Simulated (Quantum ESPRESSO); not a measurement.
# 1T-CrSe2, 1 layer: cutoff convergence, part 4 of 5

Wanted: the cheapest sound input for 1T-CrSe2, 1 layer, from a series that sets result against time.

Quantum ESPRESSO 7.5; plane-wave DFT, PBE, GBRV ultrasoft pseudopotentials.

So far. Step 6 (Ground state: ecutwfc 28 Ry, ecutrho 140 Ry): Counted from each run's own zero (the Fermi level), the vacuum level differs from the first run's by +46 meV. Step 7 (Self-consistent run: ecutwfc 22 Ry, ecutrho 110 Ry): Counted from each run's own zero (the Fermi level), the vacuum level differs from the first run's by +183 meV.

## Step 8: Self-consistent run: ecutwfc 18 Ry, ecutrho 90 Ry

Input file c6.in:

```
&control
  prefix = 'c6'
  outdir = './out'
  pseudo_dir = './pseudo'
  calculation = 'scf'
  tprnfor = .true.
/
&system
  ibrav = 0
  nat = 3
  ntyp = 2
  ecutwfc = 18
  ecutrho = 90
  occupations = 'smearing'
  smearing = 'fd'
  degauss = 0.004
  assume_isolated = 'esm'
  esm_bc = 'bc1'
  nspin = 2
  starting_magnetization(2) = 0.5
/
&electrons
  conv_thr = 1e-07
  mixing_beta = 0.4
  electron_maxstep = 120
  mixing_mode = 'local-TF'
/
ATOMIC_SPECIES
  Se  78.9710  se_pbe_v1.uspp.F.UPF
  Cr  51.9961  cr_pbe_v1.5.uspp.F.UPF
CELL_PARAMETERS angstrom
  3.21000000000000 0.00000000000000 0.00000000000000
  -1.60500000000000 2.77994154614805 0.00000000000000
  0.00000000000000 0.00000000000000 20.26872513374863
ATOMIC_POSITIONS crystal
  Se  0.666666666667 0.333333333333 -0.080634699819
  Cr  0.000000000000 0.000000000000 0.000000000000
  Se  0.333333333333 0.666666666667 0.080634699819
K_POINTS automatic
  12 12 1 0 0 0
```

The run is started by

```bash
$ OMP_NUM_THREADS=1 mpirun -n 4 pw.x -nk 4 -in c6.in > c6.out
```

Output:

```text
[banner, memory and clock lines left out]
Program PWSCF v.7.5 starts
[...]
Message from routine setup:
[...]
number of electrons       =        26.00
     number of Kohn-Sham states=           17
     kinetic-energy cutoff     =      18.0000  Ry
     charge density cutoff     =      90.0000  Ry
[...]
number of k points=    19  Fermi-Dirac smearing, width (Ry)=  0.0040
[...]
Dense  grid:    17533 G-vectors     FFT dimensions: (  20,  20, 120)
[...]
negative rho (up, down):  1.280E-01 3.902E-02
     Starting wfcs are   18 randomized atomic wfcs
[...]
negative rho (up, down):  1.022E-01 4.657E-02
[...]
estimated scf accuracy    <       1.93111506 Ry
     total magnetization       =     2.11 Bohr mag/cell
     absolute magnetization    =     3.24 Bohr mag/cell
[...]
negative rho (up, down):  8.847E-02 5.179E-02
[...]
estimated scf accuracy    <       0.47658783 Ry
     total magnetization       =     2.47 Bohr mag/cell
     absolute magnetization    =     3.69 Bohr mag/cell
[...]
negative rho (up, down):  8.137E-02 5.561E-02
[...]
estimated scf accuracy    <       0.21172845 Ry
     total magnetization       =     2.45 Bohr mag/cell
     absolute magnetization    =     3.63 Bohr mag/cell
[...]
negative rho (up, down):  7.593E-02 5.617E-02
[...]
estimated scf accuracy    <       0.02722828 Ry
     total magnetization       =     2.36 Bohr mag/cell
     absolute magnetization    =     3.31 Bohr mag/cell
[...]
negative rho (up, down):  7.306E-02 5.600E-02
[...]
estimated scf accuracy    <       0.01560688 Ry
     total magnetization       =     2.37 Bohr mag/cell
     absolute magnetization    =     3.29 Bohr mag/cell
[...]
negative rho (up, down):  7.140E-02 5.495E-02
[...]
estimated scf accuracy    <       0.00831654 Ry
     total magnetization       =     2.39 Bohr mag/cell
     absolute magnetization    =     3.25 Bohr mag/cell
[...]
negative rho (up, down):  7.462E-02 5.993E-02
[...]
estimated scf accuracy    <       0.00462613 Ry
     total magnetization       =     2.42 Bohr mag/cell
     absolute magnetization    =     3.16 Bohr mag/cell
[...]
negative rho (up, down):  7.726E-02 6.299E-02
[...]
estimated scf accuracy    <       0.00364429 Ry
     total magnetization       =     2.39 Bohr mag/cell
     absolute magnetization    =     3.21 Bohr mag/cell
[...]
negative rho (up, down):  7.880E-02 6.493E-02
[...]
estimated scf accuracy    <       0.00302565 Ry
     total magnetization       =     2.40 Bohr mag/cell
     absolute magnetization    =     3.18 Bohr mag/cell
[...]
negative rho (up, down):  8.210E-02 6.832E-02
[...]
estimated scf accuracy    <       0.00258750 Ry
     total magnetization       =     2.40 Bohr mag/cell
     absolute magnetization    =     3.17 Bohr mag/cell
[...]
negative rho (up, down):  8.272E-02 6.911E-02
[...]
estimated scf accuracy    <       0.00207435 Ry
     total magnetization       =     2.40 Bohr mag/cell
     absolute magnetization    =     3.19 Bohr mag/cell
[...]
negative rho (up, down):  8.259E-02 6.923E-02
[...]
estimated scf accuracy    <       0.00078944 Ry
     total magnetization       =     2.41 Bohr mag/cell
     absolute magnetization    =     3.17 Bohr mag/cell
[...]
negative rho (up, down):  8.348E-02 7.009E-02
[...]
estimated scf accuracy    <       0.00191759 Ry
     total magnetization       =     2.42 Bohr mag/cell
     absolute magnetization    =     3.18 Bohr mag/cell
[...]
negative rho (up, down):  8.285E-02 6.949E-02
[...]
estimated scf accuracy    <       0.00094862 Ry
     total magnetization       =     2.42 Bohr mag/cell
     absolute magnetization    =     3.17 Bohr mag/cell
[...]
negative rho (up, down):  8.299E-02 6.967E-02
[...]
estimated scf accuracy    <       0.00061767 Ry
     total magnetization       =     2.41 Bohr mag/cell
     absolute magnetization    =     3.15 Bohr mag/cell
[...]
negative rho (up, down):  8.337E-02 7.007E-02
[...]
estimated scf accuracy    <       0.00029906 Ry
     total magnetization       =     2.41 Bohr mag/cell
     absolute magnetization    =     3.15 Bohr mag/cell
[...]
negative rho (up, down):  8.337E-02 7.004E-02
[...]
estimated scf accuracy    <       0.00005882 Ry
     total magnetization       =     2.41 Bohr mag/cell
     absolute magnetization    =     3.15 Bohr mag/cell
[...]
negative rho (up, down):  8.331E-02 6.994E-02
[...]
estimated scf accuracy    <       0.00000469 Ry
     total magnetization       =     2.41 Bohr mag/cell
     absolute magnetization    =     3.15 Bohr mag/cell
[...]
negative rho (up, down):  8.332E-02 6.995E-02
[...]
estimated scf accuracy    <       0.00000389 Ry
     total magnetization       =     2.41 Bohr mag/cell
     absolute magnetization    =     3.15 Bohr mag/cell
[...]
negative rho (up, down):  8.335E-02 6.998E-02
[...]
estimated scf accuracy    <       0.00000249 Ry
     total magnetization       =     2.41 Bohr mag/cell
     absolute magnetization    =     3.15 Bohr mag/cell
[...]
negative rho (up, down):  8.334E-02 6.997E-02
[...]
estimated scf accuracy    <       0.00000187 Ry
     total magnetization       =     2.42 Bohr mag/cell
     absolute magnetization    =     3.14 Bohr mag/cell
[...]
negative rho (up, down):  8.334E-02 6.997E-02
[...]
estimated scf accuracy    <       0.00000052 Ry
     total magnetization       =     2.42 Bohr mag/cell
     absolute magnetization    =     3.14 Bohr mag/cell
[...]
negative rho (up, down):  8.334E-02 6.997E-02
[...]
the Fermi energy is    -5.5151 ev
!    total energy              =    -261.26308909 Ry
     estimated scf accuracy    <       0.00000002 Ry
     smearing contrib. (-TS)   =      -0.00123841 Ry
     internal energy E=F+TS    =    -261.26185069 Ry
[...]
one-electron contribution =     613.60409948 Ry
     hartree contribution      =    -310.89846375 Ry
     xc contribution           =     -81.62300316 Ry
     ewald contribution        =    -482.34448326 Ry
     total magnetization       =     2.42 Bohr mag/cell
     absolute magnetization    =     3.14 Bohr mag/cell
     convergence has been achieved in  23 iterations
     negative rho (up, down):  8.334E-02 6.997E-02
[...]
Total force =     0.016071     Total SCF correction =     0.000176
[...]
```

The job ended after 17 s (4 MPI ranks of Arm Neoverse V1, shared host; peak memory 0.29 GiB).

This step gave:

| Property | Result |
| --- | --- |
| free energy | -3554.6654 eV |
| energy at zero smearing | -3554.6570 eV |
| Fermi energy | -5.515 eV |
| magnetization | 2.42 μB |
| absolute magnetization | 3.14 μB |
| site moments | -0.1069, 2.440, -0.1069 μB |
| vacuum line at the lower end of the cell, over the Fermi level | 5.515 eV |
| vacuum line at the upper end of the cell, over the Fermi level | 5.514 eV |

The program's own clock; routines nest. Time by routine:

| routine | wall time (s) | calls |
| --- | --- | --- |
| PWSCF | 16.16 | 1 |
| electrons | 15.41 | 1 |
| c_bands | 10.41 | 23 |
| cegterg | 8.96 | 230 |
| h_psi | 7.27 | 942 |
| fftw | 6.84 | 24528 |
| vloc_psi | 6.35 | 942 |
| sum_band | 2.5 | 23 |
| mix_rho | 1.28 | 23 |
| ffts | 0.86 | 1592 |
| v_of_rho | 0.71 | 24 |
| calbec | 0.62 | 1212 |
| newd | 0.5 | 24 |
| init_run | 0.48 | 1 |

Counted from each run's own zero (the Fermi level), the vacuum level differs from the first run's by +519 meV.

## Step 9: SCF with pw.x: ecutwfc 40 Ry, ecutrho 160 Ry

c7.in, as its differences from the input of step 8:

```diff
@@ -1,3 +1,3 @@
 &control
-  prefix = 'c6'
+  prefix = 'c7'
   outdir = './out'
@@ -11,4 +11,4 @@
   ntyp = 2
-  ecutwfc = 18
-  ecutrho = 90
+  ecutwfc = 40
+  ecutrho = 160
   occupations = 'smearing'
```

The run is started by

```bash
$ OMP_NUM_THREADS=1 mpirun -n 4 pw.x -nk 4 -in c7.in > c7.out
```

Output:

```text
[banner, memory and clock lines left out]
Program PWSCF v.7.5 starts
[...]
Message from routine setup:
[...]
number of electrons       =        26.00
     number of Kohn-Sham states=           17
     kinetic-energy cutoff     =      40.0000  Ry
     charge density cutoff     =     160.0000  Ry
[...]
number of k points=    19  Fermi-Dirac smearing, width (Ry)=  0.0040
[...]
Dense  grid:    41627 G-vectors     FFT dimensions: (  25,  25, 160)
[...]
negative rho (up, down):  3.213E-03 1.160E-03
     Starting wfcs are   18 randomized atomic wfcs
[...]
negative rho (up, down):  1.554E-03 2.453E-03
[...]
estimated scf accuracy    <       0.40195020 Ry
     total magnetization       =     2.68 Bohr mag/cell
     absolute magnetization    =     4.03 Bohr mag/cell
[...]
negative rho (up, down):  7.477E-04 3.265E-03
[...]
estimated scf accuracy    <       0.32155018 Ry
     total magnetization       =     2.50 Bohr mag/cell
     absolute magnetization    =     3.77 Bohr mag/cell
[...]
negative rho (up, down):  3.350E-04 3.928E-03
[...]
estimated scf accuracy    <       0.17846607 Ry
     total magnetization       =     2.43 Bohr mag/cell
     absolute magnetization    =     3.65 Bohr mag/cell
[...]
negative rho (up, down):  1.126E-04 4.178E-03
[...]
estimated scf accuracy    <       0.08394632 Ry
     total magnetization       =     2.36 Bohr mag/cell
     absolute magnetization    =     3.41 Bohr mag/cell
[...]
negative rho (up, down):  2.196E-05 3.987E-03
[...]
estimated scf accuracy    <       0.02724316 Ry
     total magnetization       =     2.25 Bohr mag/cell
     absolute magnetization    =     3.07 Bohr mag/cell
[...]
negative rho (up, down):  1.448E-05 4.023E-03
[...]
estimated scf accuracy    <       0.03334576 Ry
     total magnetization       =     2.36 Bohr mag/cell
     absolute magnetization    =     3.10 Bohr mag/cell
[...]
negative rho (up, down):  5.563E-06 4.211E-03
[...]
estimated scf accuracy    <       0.00968704 Ry
     total magnetization       =     2.34 Bohr mag/cell
     absolute magnetization    =     3.02 Bohr mag/cell
[...]
negative rho (up, down):  7.008E-06 4.251E-03
[...]
estimated scf accuracy    <       0.00496011 Ry
     total magnetization       =     2.34 Bohr mag/cell
     absolute magnetization    =     3.01 Bohr mag/cell
[...]
negative rho (up, down):  3.757E-05 4.044E-03
[...]
estimated scf accuracy    <       0.00319858 Ry
     total magnetization       =     2.31 Bohr mag/cell
     absolute magnetization    =     2.93 Bohr mag/cell
[...]
negative rho (up, down):  2.688E-03 6.666E-03
[...]
estimated scf accuracy    <       0.00107300 Ry
     total magnetization       =     2.32 Bohr mag/cell
     absolute magnetization    =     2.91 Bohr mag/cell
[...]
negative rho (up, down):  3.041E-03 7.125E-03
[...]
estimated scf accuracy    <       0.00667178 Ry
     total magnetization       =     2.33 Bohr mag/cell
     absolute magnetization    =     2.95 Bohr mag/cell
[...]
negative rho (up, down):  1.952E-03 5.600E-03
[...]
estimated scf accuracy    <       0.00056893 Ry
     total magnetization       =     2.30 Bohr mag/cell
     absolute magnetization    =     2.87 Bohr mag/cell
[...]
negative rho (up, down):  1.988E-03 5.415E-03
[...]
estimated scf accuracy    <       0.00037789 Ry
     total magnetization       =     2.31 Bohr mag/cell
     absolute magnetization    =     2.88 Bohr mag/cell
[...]
negative rho (up, down):  1.587E-03 4.826E-03
[...]
estimated scf accuracy    <       0.00018619 Ry
     total magnetization       =     2.31 Bohr mag/cell
     absolute magnetization    =     2.89 Bohr mag/cell
[...]
negative rho (up, down):  1.557E-03 4.752E-03
[...]
estimated scf accuracy    <       0.00002541 Ry
     total magnetization       =     2.30 Bohr mag/cell
     absolute magnetization    =     2.88 Bohr mag/cell
[...]
negative rho (up, down):  1.546E-03 4.744E-03
[...]
estimated scf accuracy    <       0.00000115 Ry
     total magnetization       =     2.30 Bohr mag/cell
     absolute magnetization    =     2.88 Bohr mag/cell
[...]
negative rho (up, down):  1.500E-03 4.721E-03
[...]
estimated scf accuracy    <       0.00000036 Ry
     total magnetization       =     2.30 Bohr mag/cell
     absolute magnetization    =     2.88 Bohr mag/cell
[...]
negative rho (up, down):  1.517E-03 4.734E-03
[...]
the Fermi energy is    -4.9943 ev
!    total energy              =    -262.77857876 Ry
     estimated scf accuracy    <       0.00000008 Ry
     smearing contrib. (-TS)   =      -0.00225332 Ry
     internal energy E=F+TS    =    -262.77632544 Ry
[...]
one-electron contribution =     609.36820417 Ry
     hartree contribution      =    -307.78824043 Ry
     xc contribution           =     -82.01180593 Ry
     ewald contribution        =    -482.34448325 Ry
     total magnetization       =     2.30 Bohr mag/cell
     absolute magnetization    =     2.88 Bohr mag/cell
     convergence has been achieved in  18 iterations
     negative rho (up, down):  1.517E-03 4.734E-03
[...]
Total force =     0.010090     Total SCF correction =     0.000743
[...]
```

Elapsed: 40 s, on 4 MPI ranks; peak memory 0.49 GiB; 2.6 min of CPU time.

This step gave:

| Item | Value |
| --- | --- |
| free energy | -3575.2847 eV |
| energy at zero smearing | -3575.2694 eV |
| Fermi energy | -4.994 eV |
| magnetization | 2.3 μB |
| absolute magnetization | 2.88 μB |
| site moments | -0.106, 2.319, -0.106 μB |
| vacuum line at the lower end of the cell, over the Fermi level | 4.994 eV |
| vacuum line at the upper end of the cell, over the Fermi level | 4.994 eV |

The program's own clock; routines nest. Time by routine:

| routine | wall time (s) | calls |
| --- | --- | --- |
| PWSCF | 39.2 | 1 |
| electrons | 37.81 | 1 |
| c_bands | 26.59 | 18 |
| cegterg | 22.3 | 180 |
| h_psi | 16.93 | 1030 |
| fftw | 14.45 | 22440 |
| vloc_psi | 14.01 | 1030 |
| sum_band | 4.82 | 18 |
| mix_rho | 4.13 | 18 |
| ffts | 2.32 | 1991 |
| calbec | 1.9 | 1250 |
| add_vuspsi | 1.44 | 1030 |
| v_of_rho | 1.43 | 19 |
| s_psi | 1.42 | 1030 |

Counted from each run's own zero (the Fermi level), the vacuum level differs from the first run's by -1 meV.

(Continued in part 5 of 5.)

[Logs are printed without paths, hosts, clocks, repeated set-up lines and the standing remarks that a program may print on its own settings, such as how far it seeks lower states.]

[Hosts, paths, dates, database ids (printed as entryN), source tags and the programs' standing remarks are cut or masked in the printed files.]

[Maps of the electrostatic potential energy from the unnamed code leave out the sawtooth potential of an applied field or a dipole correction, so their vacuum need not be flat; planar profiles and work functions include it.]
